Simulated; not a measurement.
## Electroresistance of NbB2/GaN/NbC

Aim: does the conductance of NbB2/GaN/NbC change when the barrier's polarity is reversed? The lower electrode is NbB2 AlB2(0001), the upper one NbC rock salt(111); the barrier is GaN zinc blende(111) (whole bilayers). In the first transport cell, after relaxation, the nearest pair of electrode and barrier is Nb–N at 2.09 Å, along the normal, at the lower face and Nb–Ga at 3.07 Å, at a slant, at the upper one. All share a net of side 3.11 Å, which strains the lower electrode by +0.0 %, the upper one by -2.3 % and the barrier by -3.3 %, against typed lattice constants near PBE's. The first steps treat the bulk electrodes alone.

Main program and level: unnamed code; PBE DFT, plane waves, PAW files, in the first sound run; inputs show where later runs differ.

### 1. Starting point

Symmetry: P6/mmm, No. 191, hexagonal system. The conventional cell has a = 3.110 Å, b = 3.110 Å, c = 3.320 Å, α = 90.00°, β = 90.00°, γ = 120.00°. Nearest to Nb lie 12 B at 2.45 Å. Nearest to B lie 3 B at 1.80 Å and 6 Nb at 2.45 Å. Farther neighbours are not listed.

### 2. Layer spacing of the electrode, 3 atoms, electrode NbB2 AlB2(0001)

The electrode is held to the junction's net and relaxed along the normal; its spacing is used for the ideal lead layers.

Contents of input.yaml:

```yaml
crystal:
  lattice:
    - [3.11, 0.0, 0.0]
    - [-1.555, 2.6933390058, 0.0]
    - [0.0, 0.0, 3.32]
  atoms:
    - { symbol: Nb, position: [0.0, 0.0, 0.0] }
    - { symbol: B, position: [0.3333333333, 0.6666666667, 0.5] }
    - { symbol: B, position: [0.6666666667, 0.3333333333, 0.5] }
kpoints:
  mp_grid: { grid: [12, 12, 9] }
scf:
  occupations: { method: fermi_dirac, width: 0.1 }
  max_iter: 150
hamiltonian:
  xc: pbe
relax:
  f_tol: 0.01
  max_steps: 40
  cell: { fix: [a, b, angles] }
```

Started as:

```bash
> dft run input.yaml --threads 4 --pin off --max-ram 12288MiB --backend cpu --events-out ev --progress --plain --runs-dir out
```

Numbers of over 12 decimals in the logs are rounded to 6 here.

Output:

```text
Engine: dft, x86_64-unknown-linux-gnu
Pseudopotentials: kind: paw
Pseudopotential: Nb, paw, valence charge 13, recommended cutoff 420 eV (normal), Nb.paw
Pseudopotential: B, paw, valence charge 3, recommended cutoff 420 eV (normal), B.paw
Functional definition: PBE
  parameter kappa = 0.804
  parameter beta = 0.066725
  exchange = pbe_x(kappa = kappa, mu = beta*pi^2/3)
  correlation = pbe_c(beta = beta)
Crystal: 3 atoms, lattice volume = 27.809 Å³
Basis set: ecut = 420 eV, 551 PW (Γ), exchange–correlation on 48×48×48 points (8 copies of the dense FFT grid, shifted against one another)
Bands: 14, of which v1, the nominal top of the filled ones, is band 10 counted from 1 (9 counted from 0)
Symmetry: 24 space group operations
Space group: P6/mmm (ITA 191), of the structure as read, at distance tolerance 3.0e-5 Å
k-points: 95 of 1296
Non-local potential: Nb, projectors of the file, l = 0: 3, l = 1: 2, l = 2: 2, l = 3: 1
Non-local potential: B, projectors of the file, l = 0: 2, l = 1: 2, l = 2: 1
PAW form: soft (Blöchl's): semilocal exchange-correlation on the pseudo side does not see the compensation charge
PAW one-centre angular grid: Nb, 590 points (default); XC on 64 Gauss nodes
PAW one-centre angular grid: B, 110 points (default); XC on 64 Gauss nodes
Initial density: superposition of atomic densities (neutral atoms: chi_scale 0, normalization atom), corrected by the library's trained network
Initial wavefunctions: pseudopotential atomic-orbital guess
Functional: x = pbe(κ = 0.804, μ = 0.219515), c = pbe(β = 0.066725)
SCF iter   1: F=—  HF=-4866.324179 eV  |F-HF|=—  |Δ(HF+E_count)|=         —  Δρ=1.37e-3  dr2=2.77e-4  ethr=1.77e-3  ⟨swp⟩=5.2  Hψ=7071  notcnv=0
preconditioner: auto → none  [metal: Δε(μ)=0.024 eV  Ē_g=9.309 eV  σ=0.100 eV  W_gap=0.06  n_scr=8 (ndim 8)  ℏωp=23.4 eV  f_vac=0.000  D(μ)=1.06/eV (n_scr^D=8)  sad-step TF]
SCF iter   2: F=—  HF=-4866.323962 eV  |F-HF|=—  |Δ(HF+E_count)|=   2.17e-4  Δρ=7.97e-4  dr2=1.23e-4  ethr=1.46e-6  ⟨swp⟩=2.0  Hψ=2465  notcnv=0
SCF iter   3: F=—  HF=-4866.323971 eV  |F-HF|=—  |Δ(HF+E_count)|=   9.35e-6  Δρ=2.72e-4  dr2=1.28e-5  ethr=6.45e-7  ⟨swp⟩=2.0  Hψ=2147  notcnv=0
SCF iter   4: F=—  HF=-4866.323967 eV  |F-HF|=—  |Δ(HF+E_count)|=   4.15e-6  Δρ=8.94e-5  dr2=1.05e-6  ethr=6.71e-8  ⟨swp⟩=2.1  Hψ=2140  notcnv=0
SCF iter   5: F=—  HF=-4866.323967 eV  |F-HF|=—  |Δ(HF+E_count)|=   3.59e-7  Δρ=2.74e-5  dr2=1.24e-7  ethr=5.53e-9  ⟨swp⟩=2.0  Hψ=2240  notcnv=0
SCF iter   6: F=-4866.323967 eV  HF=-4866.323967 eV  |F-HF|=6.18e-9  |Δ(HF+E_count)|=   5.33e-8  Δρ=8.08e-6  dr2=8.79e-9  ethr=5.26e-10  ⟨swp⟩=4.0  Hψ=3893  notcnv=0
SCF 1 converged in 6 iterations: F = -4866.323967 eV  dr2 = 8.79e-9
  greatest PAW one-centre occupation: 0.998 electrons in one spin orbital (limit 2), on the Nb atom at site 0 (counted from 0), in its partial waves of l = 0
relax step   1: F+E_penalty+E_count = -4866.32396687 eV  Δ(F+E_penalty+E_count) = +0.000e0 eV  max|allowed force component| = 4.564e-16 eV/Å  Δτ_max = 0.0000 Å  P = +0.435 GPa  Ω = 27.809 Å³  fix = [a, b, alpha, beta, gamma]  reactions: a +0.001, b +0.001 GPa  (6 SCF iters, dr2 threshold 1.00e-7 eV, accepted)
Crystal: 3 atoms, lattice volume = 27.918 Å³
Initial density: handed on by an earlier stage of this run
Initial wavefunctions: those handed on with the density
iter 1 solved again at ethr=9.75e-7 eV; its pass at ethr=3.10e-3 eV (dr2=1.85e-4 eV) is discarded
SCF iter   1: F=—  HF=-4866.324181 eV  |F-HF|=—  |Δ(HF+E_count)|=         —  Δρ=6.07e-4  dr2=1.97e-4  ethr=9.75e-7  ⟨swp⟩=2.0  Hψ=8211  notcnv=0
preconditioner: auto → none  [metal: Δε(μ)=0.027 eV  Ē_g=9.274 eV  σ=0.100 eV  W_gap=0.07  n_scr=8 (ndim 8)  ℏωp=23.3 eV  f_vac=0.000  D(μ)=1.06/eV (n_scr^D=8)]
SCF iter   2: F=—  HF=-4866.324136 eV  |F-HF|=—  |Δ(HF+E_count)|=   4.55e-5  Δρ=2.38e-4  dr2=2.21e-5  ethr=9.75e-7  ⟨swp⟩=2.2  Hψ=1669  notcnv=0
SCF iter   3: F=—  HF=-4866.324130 eV  |F-HF|=—  |Δ(HF+E_count)|=   5.26e-6  Δρ=5.62e-5  dr2=7.38e-7  ethr=1.17e-7  ⟨swp⟩=2.1  Hψ=1594  notcnv=0
iter 4 did not close the SCF: its close was put off for the readings that it lacked (scf_convergence_deferred on its scf_iter line)
SCF iter   4: F=-4866.324130 eV  HF=-4866.324130 eV  |F-HF|=9.42e-10  |Δ(HF+E_count)|=   9.72e-8  Δρ=9.53e-6  dr2=1.16e-8  ethr=3.88e-9  ⟨swp⟩=2.2  Hψ=1816  notcnv=0
iter 5 did not close the SCF: its close was put off for the readings that it lacked (scf_convergence_deferred on its scf_iter line)
SCF iter   5: F=-4866.324130 eV  HF=-4866.324130 eV  |F-HF|=7.00e-11  |Δ(HF+E_count)|=   2.34e-9  Δρ=1.39e-6  dr2=2.87e-10  ethr=6.08e-11  ⟨swp⟩=2.3  Hψ=2165  notcnv=0
SCF iter   6: F=-4866.324130 eV  HF=-4866.324130 eV  |F-HF|=1.82e-12  |Δ(HF+E_count)|=  5.09e-11  Δρ=1.75e-7  dr2=5.86e-12  ethr=1.51e-12  ⟨swp⟩=1.0  Hψ=3681  notcnv=0
SCF 2 converged in 6 iterations: F = -4866.324130 eV  dr2 = 5.86e-12
relax step   2: F+E_penalty+E_count = -4866.32413019 eV  Δ(F+E_penalty+E_count) = -1.633e-4 eV  max|allowed force component| = 1.419e-16 eV/Å  Δτ_max = 0.0000 Å  P = -0.617 GPa  Ω = 27.918 Å³  energy of the carried Pulay correction = -1.349e-4 eV  fix = [a, b, alpha, beta, gamma]  reactions: a -0.717, b -0.717 GPa  (6 SCF iters, dr2 threshold 3.00e-7 eV, accepted)
Crystal: 3 atoms, lattice volume = 27.891 Å³
iter 1 solved again at ethr=5.80e-8 eV; its pass at ethr=3.10e-3 eV (dr2=1.10e-5 eV) is discarded
SCF iter   1: F=—  HF=-4866.324200 eV  |F-HF|=—  |Δ(HF+E_count)|=         —  Δρ=1.47e-4  dr2=1.15e-5  ethr=5.80e-8  ⟨swp⟩=2.0  Hψ=8103  notcnv=0
preconditioner: auto → none  [metal: Δε(μ)=0.025 eV  Ē_g=9.286 eV  σ=0.100 eV  W_gap=0.06  n_scr=8 (ndim 8)  ℏωp=23.3 eV  f_vac=0.000  D(μ)=1.06/eV (n_scr^D=8)]
SCF iter   2: F=—  HF=-4866.324197 eV  |F-HF|=—  |Δ(HF+E_count)|=   2.52e-6  Δρ=5.77e-5  dr2=1.29e-6  ethr=5.80e-8  ⟨swp⟩=2.2  Hψ=1659  notcnv=0
iter 3 did not close the SCF: its close was put off for the readings that it lacked (scf_convergence_deferred on its scf_iter line)
SCF iter   3: F=-4866.324197 eV  HF=-4866.324197 eV  |F-HF|=2.17e-8  |Δ(HF+E_count)|=   3.10e-7  Δρ=1.36e-5  dr2=4.36e-8  ethr=6.80e-9  ⟨swp⟩=2.1  Hψ=1592  notcnv=0
iter 4 did not close the SCF: its close was put off for the readings that it lacked (scf_convergence_deferred on its scf_iter line)
SCF iter   4: F=-4866.324197 eV  HF=-4866.324197 eV  |F-HF|=5.28e-11  |Δ(HF+E_count)|=   6.05e-9  Δρ=2.30e-6  dr2=6.70e-10  ethr=2.30e-10  ⟨swp⟩=2.2  Hψ=1811  notcnv=0
iter 5 did not close the SCF: its close was put off for the readings that it lacked (scf_convergence_deferred on its scf_iter line)
SCF iter   5: F=-4866.324197 eV  HF=-4866.324197 eV  |F-HF|=6.37e-12  |Δ(HF+E_count)|=  1.44e-10  Δρ=3.36e-7  dr2=1.69e-11  ethr=3.53e-12  ⟨swp⟩=2.3  Hψ=2182  notcnv=0
SCF iter   6: F=-4866.324197 eV  HF=-4866.324197 eV  |F-HF|=9.09e-13  |Δ(HF+E_count)|=    0.00e0  Δρ=4.22e-8  dr2=3.62e-13  ethr=1.00e-12  ⟨swp⟩=1.0  Hψ=3040  notcnv=0
SCF 3 converged in 6 iterations: F = -4866.324197 eV  dr2 = 3.62e-13
relax step   3: F+E_penalty+E_count = -4866.32419712 eV  Δ(F+E_penalty+E_count) = -6.693e-5 eV  max|allowed force component| = 1.234e-17 eV/Å  Δτ_max = 0.0000 Å  P = -0.365 GPa  Ω = 27.891 Å³  energy of the carried Pulay correction = -1.023e-4 eV  fix = [a, b, alpha, beta, gamma]  reactions: a -0.545, b -0.545 GPa  (6 SCF iters, dr2 threshold 3.00e-7 eV, accepted)
Initial wavefunctions: pseudopotential atomic-orbital guess (no wavefunctions were taken with the density)
iter 1 solved again at ethr=2.17e-8 eV; its pass at ethr=3.10e-3 eV (dr2=4.12e-6 eV) is discarded
SCF iter   1: F=—  HF=-4866.324307 eV  |F-HF|=—  |Δ(HF+E_count)|=         —  Δρ=1.77e-5  dr2=4.20e-9  ethr=2.17e-8  ⟨swp⟩=3.0  Hψ=10652  notcnv=0
preconditioner: auto → none  [metal: Δε(μ)=0.026 eV  Ē_g=9.285 eV  σ=0.100 eV  W_gap=0.06  n_scr=8 (ndim 8)  ℏωp=23.3 eV  f_vac=0.000  D(μ)=1.06/eV (n_scr^D=8)]
SCF iter   2: F=—  HF=-4866.324308 eV  |F-HF|=—  |Δ(HF+E_count)|=   4.29e-7  Δρ=8.91e-6  dr2=1.04e-9  ethr=2.21e-11  ⟨swp⟩=2.1  Hψ=2206  notcnv=0
iter 3 did not close the SCF: its close was put off for the readings that it lacked (scf_convergence_deferred on its scf_iter line)
SCF iter   3: F=-4866.324308 eV  HF=-4866.324308 eV  |F-HF|=9.09e-12  |Δ(HF+E_count)|=   2.89e-8  Δρ=3.22e-7  dr2=2.43e-11  ethr=5.47e-12  ⟨swp⟩=2.0  Hψ=1871  notcnv=0
iter 4 did not close the SCF: its close was put off for the readings that it lacked (scf_convergence_deferred on its scf_iter line)
SCF iter   4: F=-4866.324308 eV  HF=-4866.324308 eV  |F-HF|=0.00e0  |Δ(HF+E_count)|=  1.82e-12  Δρ=6.37e-8  dr2=6.01e-13  ethr=1.00e-12  ⟨swp⟩=1.0  Hψ=1330  notcnv=0
iter 5 did not close the SCF: its close was put off for the readings that it lacked (scf_convergence_deferred on its scf_iter line)
SCF iter   5: F=-4866.324308 eV  HF=-4866.324308 eV  |F-HF|=9.09e-13  |Δ(HF+E_count)|=    0.00e0  Δρ=2.56e-8  dr2=3.82e-14  ethr=1.00e-12  ⟨swp⟩=1.0  Hψ=1330  notcnv=0
iter 6 did not close the SCF: its close was put off for the readings that it lacked (scf_convergence_deferred on its scf_iter line)
SCF iter   6: F=-4866.324308 eV  HF=-4866.324308 eV  |F-HF|=9.09e-13  |Δ(HF+E_count)|=    0.00e0  Δρ=8.03e-9  dr2=5.66e-15  ethr=1.00e-12  ⟨swp⟩=1.0  Hψ=1330  notcnv=0
SCF iter   7: F=-4866.324308 eV  HF=-4866.324308 eV  |F-HF|=0.00e0  |Δ(HF+E_count)|=    0.00e0  Δρ=1.91e-9  dr2=3.15e-16  ethr=1.00e-12  ⟨swp⟩=2.0  Hψ=3813  notcnv=0
SCF 4 converged in 7 iterations: F = -4866.324308 eV  dr2 = 3.15e-16
relax step   4: F+E_penalty+E_count = -4866.32430767 eV  Δ(F+E_penalty+E_count) = -1.105e-4 eV  max|allowed force component| = 3.701e-17 eV/Å  Δτ_max = 0.0000 Å  P = -0.360 GPa  Ω = 27.891 Å³  fix = [a, b, alpha, beta, gamma]  reactions: a -0.542, b -0.542 GPa  stress off target by 5.64e-3 GPa on what of the cell is left free  SCF on the basis re-selected at this cell (its energy is not comparable with the rows above)  (7 SCF iters)
basis re-selected at this cell: Δ(F+E_penalty+E_count) = -1.105e-4 eV, ΔP = +0.005 GPa vs the last step (what re-selecting the basis moved, of the pressure what is left beyond the Pulay correction that the steps carried, after the strain that the cell walked since its last selection, with what the two solves' SCF thresholds leave and, on support functions, any second-order correction that the steps lacked; it is no m [...]
SCF converged after 7 iterations
Free energy (F): -4866.324308 eV
Harris-Foulkes:  -4866.324308 eV  (|F-HF|=0.00e0)
Internal energy: -4866.290566 eV  (E = F + TS)
E sigma→0 (E₀):  -4866.307437 eV
Entropy (-TS):   -0.033742 eV (-11.247 meV/atom)
Fermi energy:    18.310920 eV
--- Per-component energies (eV) ---
  E_band       = -21.804333
  E_kinetic    = 496.840556
  E_local      = -712.526110  (includes V_loc(G=0)·N_el)
  E_nonlocal   = 140.497190
  E_hartree    = 229.288944
  E_xc         = -242.436182
  E_vxc        = -292.846198  (∫ρ·V_xc dr)
  E_paw        = -3230.285917  (= ΣΔE_a)
  E_vpaw       = -112.347661  (= ΣTr[D̂ρ^β])
  E_aug_tail   = 0.000003  (compensation charges beyond the density's cutoff)
  E_ewald      = -1547.669049
  E_smearing   = -0.033742  (= −TS)
  E_closure    = 0.000000  (closes the sum)
  Σ components = -4866.324308   (vs F -4866.324308, Δ=0.00e0)
--- Forces (eV/Å), atoms counted from 1 ---
  atom   1  Nb     0.00000000    -0.00000000     0.00000000
  atom   2  B      0.00000000     0.00000000     0.00000000
  atom   3  B      0.00000000     0.00000000     0.00000000
  max |Σ_I F_I| component: 5.55e-17 eV/Å
--- Stress (GPa, compression-positive) ---
       -0.542258       0.000000       0.000000
       -0.000000      -0.542258       0.000000
        0.000000       0.000000       0.005635
  P = ⅓ Tr σ = -0.3596 GPa (-3.596 kbar)
--- Relaxed structure (3 steps of the walk, 3 accepted, 1 SCFs on fresh bases) ---
  F+E_penalty+E_count = -4866.32430767 eV   max|allowed force component| = 3.701e-17 eV/Å   (the final SCF, on the basis selected at the relaxed cell)
  cell:  # Å, volume = 27.8915 Å³
    - [3.110000, 0, 0.0]
    - [-1.555000, 2.693339, 0.0]
    - [0.0, 0.0, 3.329814]
  atoms:
    - { symbol: Nb, position: [0, 0, 0.0] }
    - { symbol: B, position: [0.333333, 0.666667, 0.500000] }
    - { symbol: B, position: [0.666667, 0.333333, 0.500000] }
```

It took 1.4 s on 4 threads of Intel Xeon 6975P-C (Granite Rapids), shared host; peak memory 0.42 GiB; 4.4 s of CPU time.

The steps of the relaxation:

```tsv
step	energy less that of the first step (eV)	largest force component (eV/Å)	pressure (GPa)	volume (Å³)
1	0.0000	0.0000	0.43	27.81
2	-0.0002	0.0000	-0.62	27.92
3	-0.0002	0.0000	-0.36	27.89
4*	-0.0003	0.0000	-0.36	27.89
```

Relaxation steps marked * repeat the geometry before them on a plane-wave basis chosen anew for their cell, so energy and pressure can jump there.

The run keeps the 24 symmetry operations that it works with, so distortions that break them were not tested.

```tsv
conventional cell, symmetrised	before	after	change
a (Å)	3.110	3.110	+0.0 %
b (Å)	3.110	3.110	+0.0 %
c (Å)	3.320	3.330	+0.3 %
volume (Å³/atom)	9.27	9.30	+0.3 %
```

Final coordinates:

```xyz
3
Lattice="3.1100 0.0000 0.0000 -1.5550 2.6933 0.0000 0.0000 0.0000 3.3298" Properties=species:S:1:pos:R:3 pbc="T T T"
Nb    0.0000    0.0000    0.0000
B     0.0000    1.7956    1.6649
B     1.5550    0.8978    1.6649
```

Numbers from this step:

| Quantity | Value |
| --- | --- |
| free energy | -4866.3243 eV |
| Fermi energy | 18.31 eV |
| pressure | -0.3596 GPa |

The cell grew by 0.3 % in volume.

[end of part 1 of 6]

[Logs are printed without paths, hosts, clocks, repeated set-up lines and the standing remarks that a program may print on its own settings, such as how far it seeks lower states.]

[Hosts, paths, dates, database ids (printed as entryN), source tags and the programs' standing remarks are cut or masked in the printed files.]
